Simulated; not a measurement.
# Changed inputs in constrained RPA: CrI2 (1T sheet)

Wanted: the sensitivity and cost of U and J for CrI2 (1T sheet).

Main program and level: unnamed code; constrained RPA on PBE, plane waves, PAW.

Report form: the programs' logs are mostly left out.

## (1) Starting point

The cell holds 3 atoms: 1 Cr and 2 I. Cell: a = 3.847 Å, b = 3.847 Å, c = 30.583 Å, α = 90.0°, β = 90.0°, γ = 120.0°. Vacuum lies along c.

The structure was relaxed with PBE. The structure was generated from a model, not taken from a measurement. The runs that relaxed it are not among those shown. The program's search for lower electronic states was switched off, so nothing shows that the state found is the lowest. Spin-orbit coupling is left out unless a step names it. The default PAW set here is soft_2. Its files were made with PBE. The Coulomb interaction is cut off across the vacuum.

## (2) Base: Cr t2g, bands v2 to c1, 6×6×1 mesh, medium accuracy

Constrained RPA screens the interaction with every transition except those inside the target bands, which a later many-body model would treat itself.

input.yaml

```yaml
crystal:
  lattice:
    - [0.0, 2.72005623, 2.72005623]
    - [2.72005623, -2.72005623, 0.0]
    - [17.65698339, 17.65698339, -17.65698339]
  atoms:
    - { symbol: Cr, position: [0.0, 0.0, 0.3170311585] }
    - { symbol: I, position: [0.3333333333, 0.6666666667, 0.3681783077] }
    - { symbol: I, position: [0.6666666667, 0.3333333333, 0.2658840092] }
  periodic: [true, true, false]
kpoints:
  mp_grid: { grid: [6, 6, 1] }
hamiltonian:
  xc: pbe
scf:
  occupations: { method: gaussian, width: 0.08 }
  n_extra_bands: 19
  max_iter: 150
  lower_state_search: "off"
output:
  crpa:
    kmesh: [6, 6, 1]
    target_bands: [v2, c1]
    projections: [{ species: Cr, l: d, shell: 3, orbitals: [dxz, dyz, dxy] }]
  local_orbitals:
    kmesh: [12, 12, 1]
    orbitals: [{ species: Cr, l: d, shell: 3, orbitals: [dxz, dyz, dxy] }]
    window: { bands: [v2, c1] }
    seedname: lo
```

Launch:

```bash
$ dft run input.yaml --threads 4 --pin off --max-ram 14745MiB --backend cpu --events-out ev --progress --plain --runs-dir out
```

It took 5.6 min on 4 threads of Arm Neoverse V1, shared host; peak memory 2.1 GiB.

This step gave:

- U: 2.771 eV
- U prime (inter-orbital): 1.975 eV
- J: 0.3756 eV
- bare V: 15.83 eV
- bare J: 0.5520 eV
- stated bound on U: 0.003690 eV
- U over bare V: 0.1750
- electrons in the window: 4.000
- head of the constrained inverse dielectric matrix: 0.5517
- least eigenvalue of the projection's overlap: 0.8069
- target functions: 3
- bands in the sums: 50
- r.m.s. miss of the model bands: 0.001238 eV
- width of the target bands: 1.010 eV
- weight of the projected orbitals in the window: 0.9091

On the Cr t2g shell, screening brings the on-site interaction from 15.8 eV down to U = 2.77 eV.

## (3) Changed: 3×3×1 mesh

Edit input.yaml of step 2 so:

```diff
@@ -21,9 +21,4 @@
   crpa:
-    kmesh: [6, 6, 1]
+    kmesh: [3, 3, 1]
     target_bands: [v2, c1]
     projections: [{ species: Cr, l: d, shell: 3, orbitals: [dxz, dyz, dxy] }]
-  local_orbitals:
-    kmesh: [12, 12, 1]
-    orbitals: [{ species: Cr, l: d, shell: 3, orbitals: [dxz, dyz, dxy] }]
-    window: { bands: [v2, c1] }
-    seedname: lo
```

Wall time 81 s (4 threads); peak memory 1.9 GiB.

This step gave:

```yaml
u: 3.062 eV
u_prime_inter_orbital: 2.240 eV
j: 0.3888 eV
bare_v: 16.17 eV
bare_j: 0.5625 eV
stated_bound_on_u: 0.004849 eV
u_over_bare_v: 0.1893
electrons_in_the_window: 4.000
head_of_the_constrained_inverse_dielectric_matrix: 0.5544
least_eigenvalue_of_the_projection_s_overlap: 0.8634
target_functions: 3
bands_in_the_sums: 50
width_of_the_target_bands: 1.010 eV
weight_of_the_projected_orbitals_in_the_window: 0.9091
```

On the Cr t2g shell, screening brings the on-site interaction from 16.2 eV down to U = 3.06 eV.

## (4) Changed: sums over states on smooth products

Edit input.yaml of step 3 so:

```diff
@@ -21,4 +21,8 @@
   crpa:
-    kmesh: [3, 3, 1]
+    kmesh: [6, 6, 1]
     target_bands: [v2, c1]
     projections: [{ species: Cr, l: d, shell: 3, orbitals: [dxz, dyz, dxy] }]
+    accuracy: sum_over_states
+    pair_densities: pseudo
+    n_empty_bands: 48
+    ecut_chi: 136
```

The job ended after 24 s (4 threads; peak memory 0.93 GiB).

This variant gives U = 2.96 eV against 2.77 eV. It is a finite sum over empty states with no bound on its error and stays out of the table below.

## (5) Changed: accuracy low

Edit input.yaml of step 4 so:

```diff
@@ -24,5 +24,2 @@
     projections: [{ species: Cr, l: d, shell: 3, orbitals: [dxz, dyz, dxy] }]
-    accuracy: sum_over_states
-    pair_densities: pseudo
-    n_empty_bands: 48
-    ecut_chi: 136
+    accuracy: low
```

It took 3.6 min on 4 threads; peak memory 2 GiB; 14 min of CPU time.

Numbers from this step:

| Quantity | Value |
| --- | --- |
| U | 2.769 eV |
| U prime (inter-orbital) | 1.974 eV |
| J | 0.3753 eV |
| bare V | 15.83 eV |
| bare J | 0.5520 eV |
| stated bound on U | 0.05005 eV |
| U over bare V | 0.1749 |
| electrons in the window | 4.000 |
| head of the constrained inverse dielectric matrix | 0.5516 |
| least eigenvalue of the projection's overlap | 0.8069 |
| target functions | 3 |
| bands in the sums | 50 |
| width of the target bands | 1.010 eV |
| weight of the projected orbitals in the window | 0.9091 |

On the Cr t2g shell, screening brings the on-site interaction from 15.8 eV down to U = 2.77 eV.

## (6) Changed: a wide Fermi-Dirac smearing

Edit input.yaml of step 5 so:

```diff
@@ -15,3 +15,3 @@
 scf:
-  occupations: { method: gaussian, width: 0.08 }
+  occupations: { method: fermi_dirac, width: 0.5 }
   n_extra_bands: 19
@@ -24,2 +24 @@
     projections: [{ species: Cr, l: d, shell: 3, orbitals: [dxz, dyz, dxy] }]
-    accuracy: low
```

The job ended after 3.1 s (4 threads; peak memory 0.75 GiB).

Residual by cycle:

cycle, log10 residual and a bar from the least value:
```
        1       -1.4 ##############################
        2       -2.1 ###########################
        3       -2.6 #########################
        4       -3.2 #######################
        5       -4.2 ###################
        6       -5.8 ############
        7       -6.7 ########
        8       -8.7
```

The run ended with an error.

After 8 cycles the residual stands at 2.2e-9.

The program's message: “Error: refused after 8 iterations: slab_electrons_in_vacuum = 4.92e-6 (threshold 1.00e-6); electrons that its smearing lays highest leave the slab for the vacuum on both its sides, from a quarter of t …”

The fault put into this input: a wide Fermi-Dirac smearing.

## (7) Changed: potentials

Edit input.yaml of step 6 so:

```diff
@@ -14,4 +14,5 @@
   xc: pbe
+  pseudopotentials: { kind: paw, source: dft }
 scf:
-  occupations: { method: fermi_dirac, width: 0.5 }
+  occupations: { method: gaussian, width: 0.08 }
   n_extra_bands: 19
```

Wall time 12 min (4 threads); peak memory 7 GiB.

This step gave:

* U: 2.772 eV
* U prime (inter-orbital): 1.977 eV
* J: 0.3745 eV
* bare V: 15.84 eV
* bare J: 0.5520 eV
* stated bound on U: 0.003864 eV
* U over bare V: 0.1750
* electrons in the window: 4.000
* head of the constrained inverse dielectric matrix: 0.5519
* least eigenvalue of the projection's overlap: 0.8080
* target functions: 3
* bands in the sums: 50
* width of the target bands: 1.010 eV
* weight of the projected orbitals in the window: 0.9099

On the Cr t2g shell, screening brings the on-site interaction from 15.8 eV down to U = 2.77 eV.

## (8) Changed: strain +3%

The cell differs from the one that the last finished run ended in (a 3.847 → 3.962 Å, b 3.847 → 3.962 Å).

Edit input.yaml of step 7 so:

```diff
@@ -2,4 +2,4 @@
   lattice:
-    - [0.0, 2.72005623, 2.72005623]
-    - [2.72005623, -2.72005623, 0.0]
+    - [0.0, 2.8016579169, 2.8016579169]
+    - [2.8016579169, -2.8016579169, 0.0]
     - [17.65698339, 17.65698339, -17.65698339]
@@ -14,3 +14,2 @@
   xc: pbe
-  pseudopotentials: { kind: paw, source: dft }
 scf:
@@ -25 +24,6 @@
     projections: [{ species: Cr, l: d, shell: 3, orbitals: [dxz, dyz, dxy] }]
+  local_orbitals:
+    kmesh: [12, 12, 1]
+    orbitals: [{ species: Cr, l: d, shell: 3, orbitals: [dxz, dyz, dxy] }]
+    window: { bands: [v2, c1] }
+    seedname: lo
```

The job ended after 4.1 min (4 threads; peak memory 2.5 GiB).

This step gave:

| Quantity | Value |
| --- | --- |
| U | 2.786 eV |
| U prime (inter-orbital) | 1.973 eV |
| J | 0.3825 eV |
| bare V | 16.14 eV |
| bare J | 0.5665 eV |
| stated bound on U | 0.003838 eV |
| U over bare V | 0.1726 |
| electrons in the window | 4 |
| head of the constrained inverse dielectric matrix | 0.5626 |
| least eigenvalue of the projection's overlap | 0.8335 |
| target functions | 3 |
| bands in the sums | 50 |
| r.m.s. miss of the model bands | 7.12e-4 eV |
| width of the target bands | 0.8378 eV |
| weight of the projected orbitals in the window | 0.9211 |

On the Cr t2g shell, screening brings the on-site interaction from 16.1 eV down to U = 2.79 eV.

## (9) Side by side

Times are wall times on 4 threads of Arm Neoverse V1, shared host, good to a factor of about two.

| run | bare V (eV) | U (eV) | J (eV) | bound on U (eV) | width (eV) | time |
| --- | --- | --- | --- | --- | --- | --- |
| target window | 15.83 | 2.771 | 0.376 | 0.0037 | 1.01 | 5.6 min |
| 3×3×1 mesh | 16.17 | 3.062 | 0.389 | 0.0048 | 1.01 | 81 s |
| accuracy low | 15.83 | 2.769 | 0.375 | 0.0500 | 1.01 | 3.6 min |
| potentials | 15.84 | 2.772 | 0.375 | 0.0039 | 1.01 | 12 min |
| strain +3% | 16.14 | 2.786 | 0.383 | 0.0038 | 0.84 | 4.1 min |

## (10) Results

| Quantity | Value |
| --- | --- |
| target window | U 2.77 eV, J 0.38 eV |
| 3×3×1 mesh | U 3.06 eV, J 0.39 eV |
| accuracy low | U 2.77 eV, J 0.38 eV |
| potentials | U 2.77 eV, J 0.37 eV |
| strain +3% | U 2.79 eV, J 0.38 eV |

3×3×1 mesh moves U by +0.29 eV at 0.24 times the time. Accuracy low moves U by −0.001 eV (within the solver's bounds, for the mean over orbitals). Potentials moves U by +0.001 eV (within the solver's bounds, for the mean over orbitals) at 2.2 times the time. Strain +3% moves U by +0.01 eV. The printed bound covers the solver alone, not the mesh, and no denser mesh than the base was run. The parent state is non-magnetic and the interaction static (zero frequency); U depends on the window and the orbitals, so it belongs to this model alone. A model of the t2g bands alone assumes low spin; where the ion is high-spin, as for many Cr, Mn, Fe and Co compounds, the eg bands are needed too.

[Paths, hosts, dates, memory and timing lines, banners, echoed tables and standing remarks are left out of the program output.]

[Logs are printed without paths, hosts, clocks, repeated set-up lines and the standing remarks that a program may print on its own settings, such as how far it seeks lower states.]

[Runs of the session that timed out or met a known fault of the program may be left out.]

[Hosts, paths, dates, database ids (printed as entryN), source tags and the programs' standing remarks are cut or masked in the printed files.]
